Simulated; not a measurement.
# Pd chain started as a strip of triangles: period, moment and channels by functional, part 2 of 4

Wanted: the relaxed geometry and the open channels of the Pd chain started as a strip of triangles, by several methods.

DFT PBE, plane waves, PAW; relaxation of a chain's period (the session's first sound run).

So far, absolute moment (μB): step 2 (relaxation of atoms and period, level PBE, cutoff 420 eV) 0.324.

## 3. The perfect wire, level PBE, cutoff 420 eV

This step: DFT PBE, plane waves, PAW; channels and complex bands of a perfect chain.

At the relaxed period the Bloch states of the perfect chain are found at each energy: those that move forward count the open channels, and those that decay describe how a disturbance dies away inside the wire itself. An energy step of 0.035 eV is under the 0.039 eV that the program asks for its thermal average at 300 K.

input.yaml

```yaml
crystal:
  lattice:
    - [9.0, 0.0, 0.0]
    - [0.0, 7.5, 0.0]
    - [0.0, 0.0, 2.5473533034]
  atoms:
    - { symbol: Pd, position: [0.371894049, 0.5, 0.0], spin: 0.14 }
    - { symbol: Pd, position: [0.628105951, 0.5, 0.5], spin: 0.14 }
magnetization:
  spin_polarized: true
kpoints:
  mp_grid: { grid: [1, 1, 32] }
  band_path: { path: ["Γ", Z], npoints: 60 }
scf:
  occupations: { method: fermi_dirac, width: 0.05 }
hamiltonian:
  xc: pbe
output:
  transmission:
    e_range: [-2, 2]
    de: 0.035
    kmesh: [1, 1]
    reduced_basis: true
    leads: [[0, 0]]
  dos: { projected: true, e_range: [-6, 4] }
  write_potential: true
  write_density: true
  volumetric_format: npy
  elf: true
```

Command:

```bash
$ dft run input.yaml --threads 4 --pin off --max-ram 8192MiB --backend cpu --events-out ev --progress --plain --runs-dir out
```

Numbers of over 12 decimals in the logs are rounded to 6 here.

Log:

```text
[...]
Crystal: 2 atoms, lattice volume = 171.946 Å³
Basis set: ecut = 420 eV, 3375 PW (Γ)
Bands: 23, of which v1, the nominal top of the filled ones, is band 18 counted from 1 (17 counted from 0)
Symmetry: 8 space group operations
[...]
k-points: 17 of 32
[...]
Starting moments: Σ|m| = 0.28 μB on 2 of 2 sites
[...]
SCF iter   1: F=—  HF=-13944.079783 eV  |F-HF|=—  |Δ(HF+E_count)|=         —  Δρ=3.44e-2 (↑3.44e-2 ↓3.29e-2)  dr2=9.32e0  dr2_m=5.16e-3  M=0.224 μB ∫|m|=0.226 μB  β_m=0.30  ethr=3.10e-3  ⟨swp⟩=5.2  Hψ=3474  notcnv=0
[...]
SCF iter   2: F=—  HF=-13942.787714 eV  |F-HF|=—  |Δ(HF+E_count)|=    1.29e0  Δρ=1.81e-2 (↑1.81e-2 ↓1.76e-2)  dr2=2.69e0  dr2_m=3.09e-3  M=0.213 μB ∫|m|=0.214 μB  β_m=0.30  ethr=3.10e-3  ⟨swp⟩=2.1  Hψ=1550  notcnv=0  defer=8
spin-set hold released at iteration 2 (site moments show no strong build): the magnetisation degrees of freedom join the quasi-Newton model from the next iteration; the mixer history was kept
SCF iter   3: F=—  HF=-13942.286352 eV  |F-HF|=—  |Δ(HF+E_count)|=   5.01e-1  Δρ=7.16e-3 (↑6.32e-3 ↓7.16e-3)  dr2=3.79e-1  dr2_m=1.88e-3  M=0.206 μB ∫|m|=0.209 μB  β_m=0.30  ethr=3.10e-3  ⟨swp⟩=2.1  Hψ=1282  notcnv=0  defer=8
[...]
SCF iter  24: F=-13942.289600 eV  HF=-13942.289600 eV  |F-HF|=5.46e-12  |Δ(HF+E_count)|=  7.33e-10  Δρ=5.84e-8 (↑2.33e-8 ↓5.84e-8)  dr2=3.08e-12  dr2_m=1.67e-12  M=0.338 μB ∫|m|=0.340 μB  ethr=1.00e-12  ⟨swp⟩=3.0  Hψ=2069  notcnv=0
SCF 1 converged in 24 iterations: F = -13942.289600 eV  dr2 = 3.08e-12
[...]
transmission: 8 of 48 steps passed
transmission: 12 of 48 steps passed
[...]
transmission: 48 of 48 steps passed
WARN: The output density's exchange-correlation potential varies sharply where the density is thin. Do not read a vacuum level from v_tot or v_xc, or from such a field of the output density. On a cell that repeats whose density bears no net charge and no dipole along the vacuum's axis use v_es (v_loc + v_h of the components); under efield.dipole_correction with no amplitude use v_es + v_field, which holds any externa [...]
NSCF: frozen V_eff on 61 k-points
SCF converged after 24 iterations
Magnetization: 0.3385 μB (18.1692 up, 17.8308 down)
Absolute magnetization: 0.3396 μB (∫|ρ↑−ρ↓|, with the PAW one-centre terms)
[...]
Per-site moments (μB) at R_I (Å): [(0.147858, 1.050783), (0.147858, 1.050783)]
Free energy (F): -13942.289600 eV
[...]
Internal energy: -13942.248169 eV  (E = F + TS)
E sigma→0 (E₀):  -13942.268884 eV
Entropy (-TS):   -0.041431 eV (-20.715 meV/atom)
Fermi energy:    -0.843106 eV
[...]
--- Band table (eV; the first three rows and the last of 34) ---
  k-point 0 ↑: bands = [... 14 lower, -1.6868, -1.5414, -0.9866, -0.7404, -0.4359, -0.0603, 1.9340, 2.0027, ... 1 higher]
  k-point 1 ↑: bands = [... 14 lower, -1.6592, -1.5504, -1.0063, -0.7858, -0.4882, -0.0219, 1.9934, 2.0548, ... 1 higher]
  k-point 2 ↑: bands = [... 14 lower, -1.6140, -1.5816, -1.0584, -0.9117, -0.6276, 0.0865, 2.1568, 2.2024, ... 1 higher]
  k-point 16 ↓: bands = [... 14 lower, -1.3211, -1.3211, -0.6903, -0.6903, 3.8217, 3.8217, 6.8984, 6.8984, ... 1 higher]
--- Transmission ---
  basis      : 595 plane waves across, 4 finite elements along
  points     : 1, standing for a mesh of 1 x 1
  filling    : by the input's occupations and mesh, since the crystals that have channels conduct as metals do. If one of these is a semiconductor, that mesh has misplaced its level
  energies   : 115 from -2.000000 to 1.990000 eV about the Fermi level, 0.035000 eV apart; the leads are filled to 0.000000 eV, and channels, transmission and decay are at -0.005000 eV
  crystal 0  : Pd2, at the sites [0, 0], period 2.5474 Å: whole cells are its period
    offset         : up to 0.0000 Å between an atom of the period and one for which it stands
    filled         : 3.7 meV over the level at which it is neutral
    channels       : 5.000000e0 up, 6.000000e0 down
    conductance    : 5.6354e14 S/m² at 300 K; may be off by some 0.0 % by where its bands' edges are placed, 1.0 % from the distance to neutral
```

It took 57 s on 4 threads of Arm Neoverse V2, shared host; peak memory 0.74 GiB; 3.4 min of CPU time.

This step gave:

```yaml
energy_at_zero_smearing: -13942.2689 eV
total_moment: 0.3385 μB
absolute_moment: 0.3396 μB
channels_at_the_energy_nearest_the_fermi_level_spin_up: 5
channels_at_the_energy_nearest_the_fermi_level_spin_down: 6
conductance_of_the_lead_as_this_run_defines_it: 4.909 G₀
band_gap: 0 eV
```

The open channels of the lead by energy, zero at the Fermi level:

| energy (eV) | spin up | spin down |
| --- | --- | --- |
| -2.000 | 4 | 6 |
| -1.790 | 4 | 4 |
| -1.615 | 4 | 4 |
| -1.405 | 4 | 4 |
| -1.195 | 7 | 5 |
| -0.985 | 6 | 7 |
| -0.810 | 7 | 6 |
| -0.600 | 6 | 6 |
| -0.390 | 6 | 6 |
| -0.215 | 6 | 6 |
| -0.005 | 5 | 6 |
| 0.205 | 2 | 3 |
| 0.415 | 1 | 2 |
| 0.590 | 1 | 1 |
| 0.800 | 2 | 1 |
| 1.010 | 2 | 2 |
| 1.185 | 2 | 2 |
| 1.395 | 2 | 2 |
| 1.605 | 2 | 2 |
| 1.815 | 2 | 2 |

Spin up; the slowest values at each energy, most degenerate partners merged, listed up to 1.5 1/Å. Im kz of the slowest decaying states against energy, zero at the Fermi level:

```
energy (eV)  decay 1 (Å⁻¹)  decay 2 (Å⁻¹)  decay 3 (Å⁻¹)  decay 4 (Å⁻¹)
     -2.000         0.0932          0.353          0.607          0.949
     -1.790          0.204          0.366          0.513          0.894
     -1.615          0.213          0.360          0.419          0.841
     -1.405          0.174          0.261          0.335          0.766
     -1.195          0.288          0.671          0.950           1.20
     -0.985         0.0622          0.211          0.540          0.846
     -0.810          0.122          0.387          0.721           1.15
     -0.600         0.0880          0.284          0.359           1.12
     -0.390          0.237          0.280          0.288           1.10
     -0.215          0.280          0.443          0.538           1.07
     -0.005          0.187          0.272          0.577          0.676
      0.205          0.112          0.198          0.251          0.275
      0.415         0.0306          0.186          0.214          0.284
      0.590          0.135          0.163          0.222          0.336
      0.800          0.185          0.252          0.388          0.398
      1.010          0.214          0.270          0.425          0.430
      1.185          0.230          0.280          0.443          0.462
      1.395          0.240          0.285          0.462          0.495
      1.605          0.242          0.283          0.476          0.525
      1.815          0.237          0.274          0.488          0.552
```

Spin down; the slowest values at each energy, most degenerate partners merged, listed up to 1.5 1/Å. Im kz of the slowest decaying states against energy, zero at the Fermi level:

| energy (eV) | decay 1 (Å⁻¹) | decay 2 (Å⁻¹) | decay 3 (Å⁻¹) | decay 4 (Å⁻¹) |
| --- | --- | --- | --- | --- |
| -2.000 | 0.335 | 0.638 | 0.967 | 1.20 |
| -1.790 | 0.183 | 0.361 | 0.550 | 0.915 |
| -1.615 | 0.216 | 0.363 | 0.463 | 0.866 |
| -1.405 | 0.202 | 0.329 | 0.346 | 0.797 |
| -1.195 | 0.124 | 0.308 | 0.712 | 0.981 |
| -0.985 | 0.244 | 0.599 | 0.889 | 1.18 |
| -0.810 | 0.0705 | 0.170 | 0.466 | 0.784 |
| -0.600 | 0.108 | 0.114 | 0.300 | 0.559 |
| -0.390 | 0.0316 | 0.277 | 0.333 | 1.10 |
| -0.215 | 0.277 | 0.357 | 0.447 | 1.08 |
| -0.005 | 0.272 | 0.526 | 0.626 | 1.06 |
| 0.205 | 0.0888 | 0.218 | 0.257 | 0.632 |
| 0.415 | 0.139 | 0.226 | 0.226 | 0.292 |
| 0.590 | 0.0935 | 0.183 | 0.190 | 0.291 |
| 0.800 | 0.0804 | 0.163 | 0.228 | 0.351 |
| 1.010 | 0.200 | 0.253 | 0.399 | 0.404 |
| 1.185 | 0.218 | 0.266 | 0.425 | 0.433 |
| 1.395 | 0.232 | 0.274 | 0.445 | 0.469 |
| 1.605 | 0.236 | 0.275 | 0.462 | 0.501 |
| 1.815 | 0.234 | 0.269 | 0.476 | 0.530 |

The electronic bands at the labelled points (eV, zero at the Fermi level):

```
  point  up 16  up 17  up 18  up 19  down 16  down 17  down 18  down 19
      Γ  -0.70  -0.14   0.10   0.41    -0.61     0.00     0.25     0.51
halfway  -0.78  -0.53  -0.41  -0.33    -0.68    -0.44    -0.31    -0.26
      Z  -0.57   0.00   0.00   4.62    -0.48     0.15     0.15     4.66
```

Spin density in the ca plane at fractional y = 0.500, with atoms of Pd within 0.2 Å of it.

Values in e/Å³, 24 rows by 13 columns, each cell a mean:
```
0.00 0.00 0.00 0.00 0.00 0.00 0.00 0.00 0.00 0.00 0.00 0.00 0.00
0.00 0.00 0.00 0.00 0.00 0.00 0.00 0.00 0.00 0.00 0.00 0.00 0.00
0.00 0.00 0.00 0.00 0.00 0.00 0.00 0.00 0.00 0.00 0.00 0.00 0.00
0.00 0.00 0.00 0.00 0.00 0.00 0.00 0.00 0.00 0.00 0.00 0.00 0.00
0.00 0.00 0.00 0.00 0.00 0.00 0.00 0.00 0.00 0.00 0.00 0.00 0.00
0.00 0.00 0.00 0.00 0.00 0.00 0.01 0.01 0.00 0.00 0.00 0.00 0.00
0.00 0.00 0.00 0.01 0.01 0.01 0.02 0.02 0.01 0.01 0.01 0.00 0.00
0.00 0.00 0.01 0.02 0.04 0.03 0.02 0.02 0.03 0.04 0.02 0.01 0.00
0.00 0.00 0.02 0.08 0.17 0.18 0.10 0.10 0.18 0.17 0.08 0.02 0.00
0.00 0.00 0.01 0.04 0.08 0.08 0.05 0.05 0.08 0.08 0.04 0.01 0.00
0.00 0.00 0.00 0.00 0.01 0.01 0.02 0.02 0.01 0.01 0.00 0.00 0.00
0.00 0.00 0.00 0.00 0.00 0.00 0.01 0.01 0.00 0.00 0.00 0.00 0.00
0.01 0.01 0.00 0.00 0.00 0.00 0.00 0.00 0.00 0.00 0.00 0.00 0.01
0.03 0.03 0.03 0.02 0.01 0.00 0.00 0.00 0.00 0.01 0.02 0.03 0.03
0.08 0.13 0.17 0.11 0.04 0.01 0.00 0.00 0.01 0.04 0.11 0.17 0.13
0.04 0.07 0.11 0.08 0.03 0.01 0.00 0.00 0.01 0.03 0.08 0.11 0.07
0.03 0.02 0.01 0.01 0.01 0.00 0.00 0.00 0.00 0.01 0.01 0.01 0.02
0.01 0.01 0.01 0.00 0.00 0.00 0.00 0.00 0.00 0.00 0.00 0.01 0.01
0.00 0.00 0.00 0.00 0.00 0.00 0.00 0.00 0.00 0.00 0.00 0.00 0.00
0.00 0.00 0.00 0.00 0.00 0.00 0.00 0.00 0.00 0.00 0.00 0.00 0.00
0.00 0.00 0.00 0.00 0.00 0.00 0.00 0.00 0.00 0.00 0.00 0.00 0.00
0.00 0.00 0.00 0.00 0.00 0.00 0.00 0.00 0.00 0.00 0.00 0.00 0.00
0.00 0.00 0.00 0.00 0.00 0.00 0.00 0.00 0.00 0.00 0.00 0.00 0.00
0.00 0.00 0.00 0.00 0.00 0.00 0.00 0.00 0.00 0.00 0.00 0.00 0.00
```
Columns run along c (2.5 Å), rows up along a (9.0 Å). Atoms in or near the plane, at fractional coordinates: Pd at (0.00, 0.37), Pd at (0.50, 0.63).

Valence density in the ca plane at fractional y = 0.500, with atoms of Pd within 0.2 Å of it. It is the smooth field of the valence electrons, not physical close to the nuclei.

Values in e/Å³, 24 rows by 13 columns, each cell a mean:
```
 0  0  0  0  0  0  0  0  0  0  0  0  0
 0  0  0  0  0  0  0  0  0  0  0  0  0
 0  0  0  0  0  0  0  0  0  0  0  0  0
 0  0  0  0  0  0  0  0  0  0  0  0  0
 0  0  0  0  0  0  0  0  0  0  0  0  0
 0  0  0  0  0  0  0  0  0  0  0  0  0
 0  0  0  1  1  2  2  2  2  1  1  0  0
 0  0  1  2  4  7  9  9  7  4  2  1  0
 0  1  1  4  8 12 14 14 12  8  4  1  1
 0  0  1  2  6  9 11 11  9  6  2  1  0
 0  0  0  1  2  3  4  4  3  2  1  0  0
 0  0  0  0  0  1  1  1  1  0  0  0  0
 2  2  1  1  0  0  0  0  0  0  1  1  2
 8  7  5  2  1  0  0  0  0  1  2  5  7
13 13 10  5  2  1  0  0  1  2  5 10 13
13 12  9  5  2  1  0  0  1  2  5  9 12
 5  4  3  1  1  0  0  0  0  1  1  3  4
 1  1  0  0  0  0  0  0  0  0  0  0  1
 0  0  0  0  0  0  0  0  0  0  0  0  0
 0  0  0  0  0  0  0  0  0  0  0  0  0
 0  0  0  0  0  0  0  0  0  0  0  0  0
 0  0  0  0  0  0  0  0  0  0  0  0  0
 0  0  0  0  0  0  0  0  0  0  0  0  0
 0  0  0  0  0  0  0  0  0  0  0  0  0
```
Columns run along c (2.5 Å), rows up along a (9.0 Å). Atoms in or near the plane, at fractional coordinates: Pd at (0.00, 0.37), Pd at (0.50, 0.63).

Electrostatic potential energy in the ca plane at fractional y = 0.500, with atoms of Pd within 0.2 Å of it. With pseudopotentials it is smooth inside the atoms' cores, unlike the true potential.

Values in eV, 24 rows by 13 columns, each cell a mean:
```
  4   4   4   4   4   4   4   4   4   4   4   4   4
  4   4   4   4   4   4   4   4   4   4   4   4   4
  4   4   4   4   4   4   4   4   4   4   4   4   4
  4   3   3   3   3   3   3   3   3   3   3   3   3
  3   3   3   3   2   2   2   2   2   2   3   3   3
  2   2   1   0  -1  -2  -3  -3  -2  -1   0   1   2
  1   0  -2  -7 -14 -21 -24 -24 -21 -14  -7  -2   0
 -2  -3 -10 -25 -39 -49 -56 -56 -49 -39 -25 -10  -3
 -3  -6 -18 -37 -52 -69 -69 -69 -69 -52 -37 -18  -6
 -2  -4 -13 -30 -44 -57 -63 -63 -57 -44 -30 -13  -4
  0  -1  -4 -11 -21 -30 -34 -34 -30 -21 -11  -4  -1
 -2  -2  -2  -2  -4  -6  -7  -7  -6  -4  -2  -2  -2
-20 -18 -14  -8  -3  -1   0   0  -1  -3  -8 -14 -18
-52 -49 -40 -29 -14  -5  -2  -2  -5 -14 -29 -40 -49
-69 -69 -59 -43 -27 -10  -4  -4 -10 -27 -43 -59 -69
-67 -65 -55 -41 -24  -9  -3  -3  -9 -24 -41 -55 -65
-40 -38 -31 -20  -9  -3  -1  -1  -3  -9 -20 -31 -38
-10  -9  -6  -3  -1   1   1   1   1  -1  -3  -6  -9
  0   0   1   1   2   2   3   3   2   2   1   1   0
  3   3   3   3   3   3   3   3   3   3   3   3   3
  3   3   3   4   4   4   4   4   4   4   4   3   3
  4   4   4   4   4   4   4   4   4   4   4   4   4
  4   4   4   4   4   4   4   4   4   4   4   4   4
  4   4   4   4   4   4   4   4   4   4   4   4   4
```
Columns run along c (2.5 Å; values clipped at the 3rd and 97th percentile), rows up along a (9.0 Å). Atoms in or near the plane, at fractional coordinates: Pd at (0.00, 0.37), Pd at (0.50, 0.63).

By hand: the program gives 5.6354 × 10^14 S/m² over the cell's cross-section of 67.50 Å² = 6.750 × 10^-19 m², so one cell conducts 3.804 × 10^-4 S. Divided by G0 = 2e²/h = 7.748 × 10^-5 S this is 4.91 G0, a resistance of 2.63 kΩ.

At the computed energy nearest the Fermi level there are 5 spin-up and 6 spin-down channels, and the thermal average gives 4.91 G₀.

## 4. The relaxed wire

This step: DFT PBEsol, plane waves, PAW; relaxation of a chain's period.

The relaxation is repeated under another functional. PBEsol weakens PBE's gradient terms and usually lands between LDA and PBE.

input.yaml, the sections that differ from step 3:

```yaml
crystal:
  lattice:
    - [9.0, 0.0, 0.0]
    - [0.0, 7.5, 0.0]
    - [0.0, 0.0, 2.72023]
  atoms:
    - { symbol: Pd, position: [0.370884444, 0.5, 0.0], spin: 0.6 }
    - { symbol: Pd, position: [0.629115556, 0.5, 0.5], spin: 0.6 }
kpoints:
  mp_grid: { grid: [1, 1, 30] }
hamiltonian:
  xc: pbesol
relax:
  cell: { fix: [a, b, alpha, beta, gamma] }
  max_steps: 60
# magnetization, scf: as in step 3
# output: removed
```

Log:

```text
[...]
Crystal: 2 atoms, lattice volume = 183.616 Å³
Basis set: ecut = 420 eV, 3635 PW (Γ), exchange–correlation on 128×108×40 points (8 copies of the dense FFT grid, shifted against one another)
Bands: 23, of which v1, the nominal top of the filled ones, is band 18 counted from 1 (17 counted from 0)
Symmetry: 8 space group operations
[...]
0.000000      -0.136079       0.000000
        0.000000       0.000000       0.012248
  P = ⅓ Tr σ = -0.0932 GPa (-0.932 kbar)
--- Relaxed structure (6 steps of the walk, 6 accepted, 1 SCFs on fresh bases) ---
[...]
cell:  # Å, volume = 168.5773 Å³
    - [9.0, 0.0, 0.0]
    - [0.0, 7.5, 0.0]
    - [0.0, 0.0, 2.497442]
  atoms:
    - { symbol: Pd, position: [0.374018, 0.5, 0.0] }
    - { symbol: Pd, position: [0.625982, 0.5, 0.5] }
[key lines of the parts left out:]
SCF converged after 7 iterations
Magnetization: -0.0000 μB (18.0000 up, 18.0000 down)
Free energy (F): -13809.173611 eV
Fermi energy:    -0.797457 eV
```

Run time: 20 s. Hardware: 4 threads; peak memory 0.49 GiB.

Relaxation path:

```csv
step,energy less that of the first step (eV),largest force component (eV/Å),pressure (GPa),volume (Å³)
1,0.0000,0.9502,-2.17,183.62
2,-0.1937,0.8935,0.30,174.65
3,-0.2652,0.0433,-0.40,171.66
4,-0.2743,0.0070,0.06,167.37
5,-0.2761,0.0154,-0.11,168.52
6,-0.2761,0.0005,-0.10,168.58
7*,-0.2744,0.0001,-0.09,168.58
```

Relaxation steps marked * repeat the geometry before them on a plane-wave basis chosen anew for their cell, so energy and pressure can jump there.

The run keeps the 8 symmetry operations that it works with, so distortions that break them were not tested.

```csv
cell as run,before,after,change
c (Å),2.720,2.497,-8.2 %
```

The atoms that moved most (Å, along periodic axes as changes of fractional coordinates times the final cell, across vacuum about the mean position):

```csv
atom,dx,dy,dz,length
Pd1,0.028,0.000,0.000,0.028
Pd2,-0.028,0.000,0.000,0.028
```

Final coordinates:

```
Pd
1.0
     9.00000    0.00000    0.00000
     0.00000    7.50000    0.00000
     0.00000    0.00000    2.49744
Pd
2
Direct
  0.37402 0.50000 0.00000
  0.62598 0.50000 0.50000
```

The cell's length comes to 2.497 Å, -2.0 % against the first run, with no moment.

The cell shrank by 8.2 % in its periodic edges. From the first step to the last the energy fell by 0.274 eV, across changes of basis, and the largest move was 0.028 Å (Pd1 and 1 other atom alike).

## 5. Bands of the perfect wire, level PBEsol, cutoff 420 eV

This step: DFT PBEsol, plane waves, PAW; channels and complex bands of a perfect chain.

The channels are counted again under PBEsol, at the period that it gave.

input.yaml

```yaml
crystal:
  lattice:
    - [9.0, 0.0, 0.0]
    - [0.0, 7.5, 0.0]
    - [0.0, 0.0, 2.4974422141]
  atoms:
    - { symbol: Pd, position: [0.374017924, 0.5, 0.0] }
    - { symbol: Pd, position: [0.625982076, 0.5, 0.5] }
kpoints:
  mp_grid: { grid: [1, 1, 33] }
  band_path: { path: ["Γ", Z], npoints: 60 }
scf:
  occupations: { method: fermi_dirac, width: 0.05 }
hamiltonian:
  xc: pbesol
output:
  transmission:
    e_range: [-2, 2]
    de: 0.035
    kmesh: [1, 1]
    reduced_basis: true
    leads: [[0, 0]]
  dos: { projected: true, e_range: [-6, 4] }
```

Log:

```text
[...]
Crystal: 2 atoms, lattice volume = 168.577 Å³
Basis set: ecut = 420 eV, 3307 PW (Γ)
Bands: 22, of which v1, the nominal top of the filled ones, is band 18 counted from 1 (17 counted from 0)
Symmetry: 8 space group operations
[...]
k-points: 17 of 33
[...]
k-point 16: bands = [... 14 lower, -1.4108, -1.3543, -0.7506, -0.7076, 3.6215, 4.1586, 7.1354, 7.3320]
--- Transmission ---
  basis      : 595 plane waves across, 4 finite elements along
  points     : 1, standing for a mesh of 1 x 1
[...]
crystal 0  : Pd2, at the sites [0, 0], period 2.4974 Å: whole cells are its period
[...]
filled         : 4.3 meV over the level at which it is neutral
    channels       : 5.000000e0 a spin
[...]
[key lines of the parts left out:]
SCF converged after 8 iterations
Free energy (F): -13809.174692 eV
Fermi energy:    -0.810882 eV
```

Run time: 27 s. Hardware: 4 threads; peak memory 0.74 GiB.

At the computed energy nearest the Fermi level there are 5 channels a spin, and the thermal average gives 5.07 G₀.

[end of part 2 of 4]

[Logs are printed without paths, hosts, clocks, repeated set-up lines and the standing remarks that a program may print on its own settings, such as how far it seeks lower states.]

[Hosts, paths, dates, database ids (printed as entryN), source tags and the programs' standing remarks are cut or masked in the printed files.]
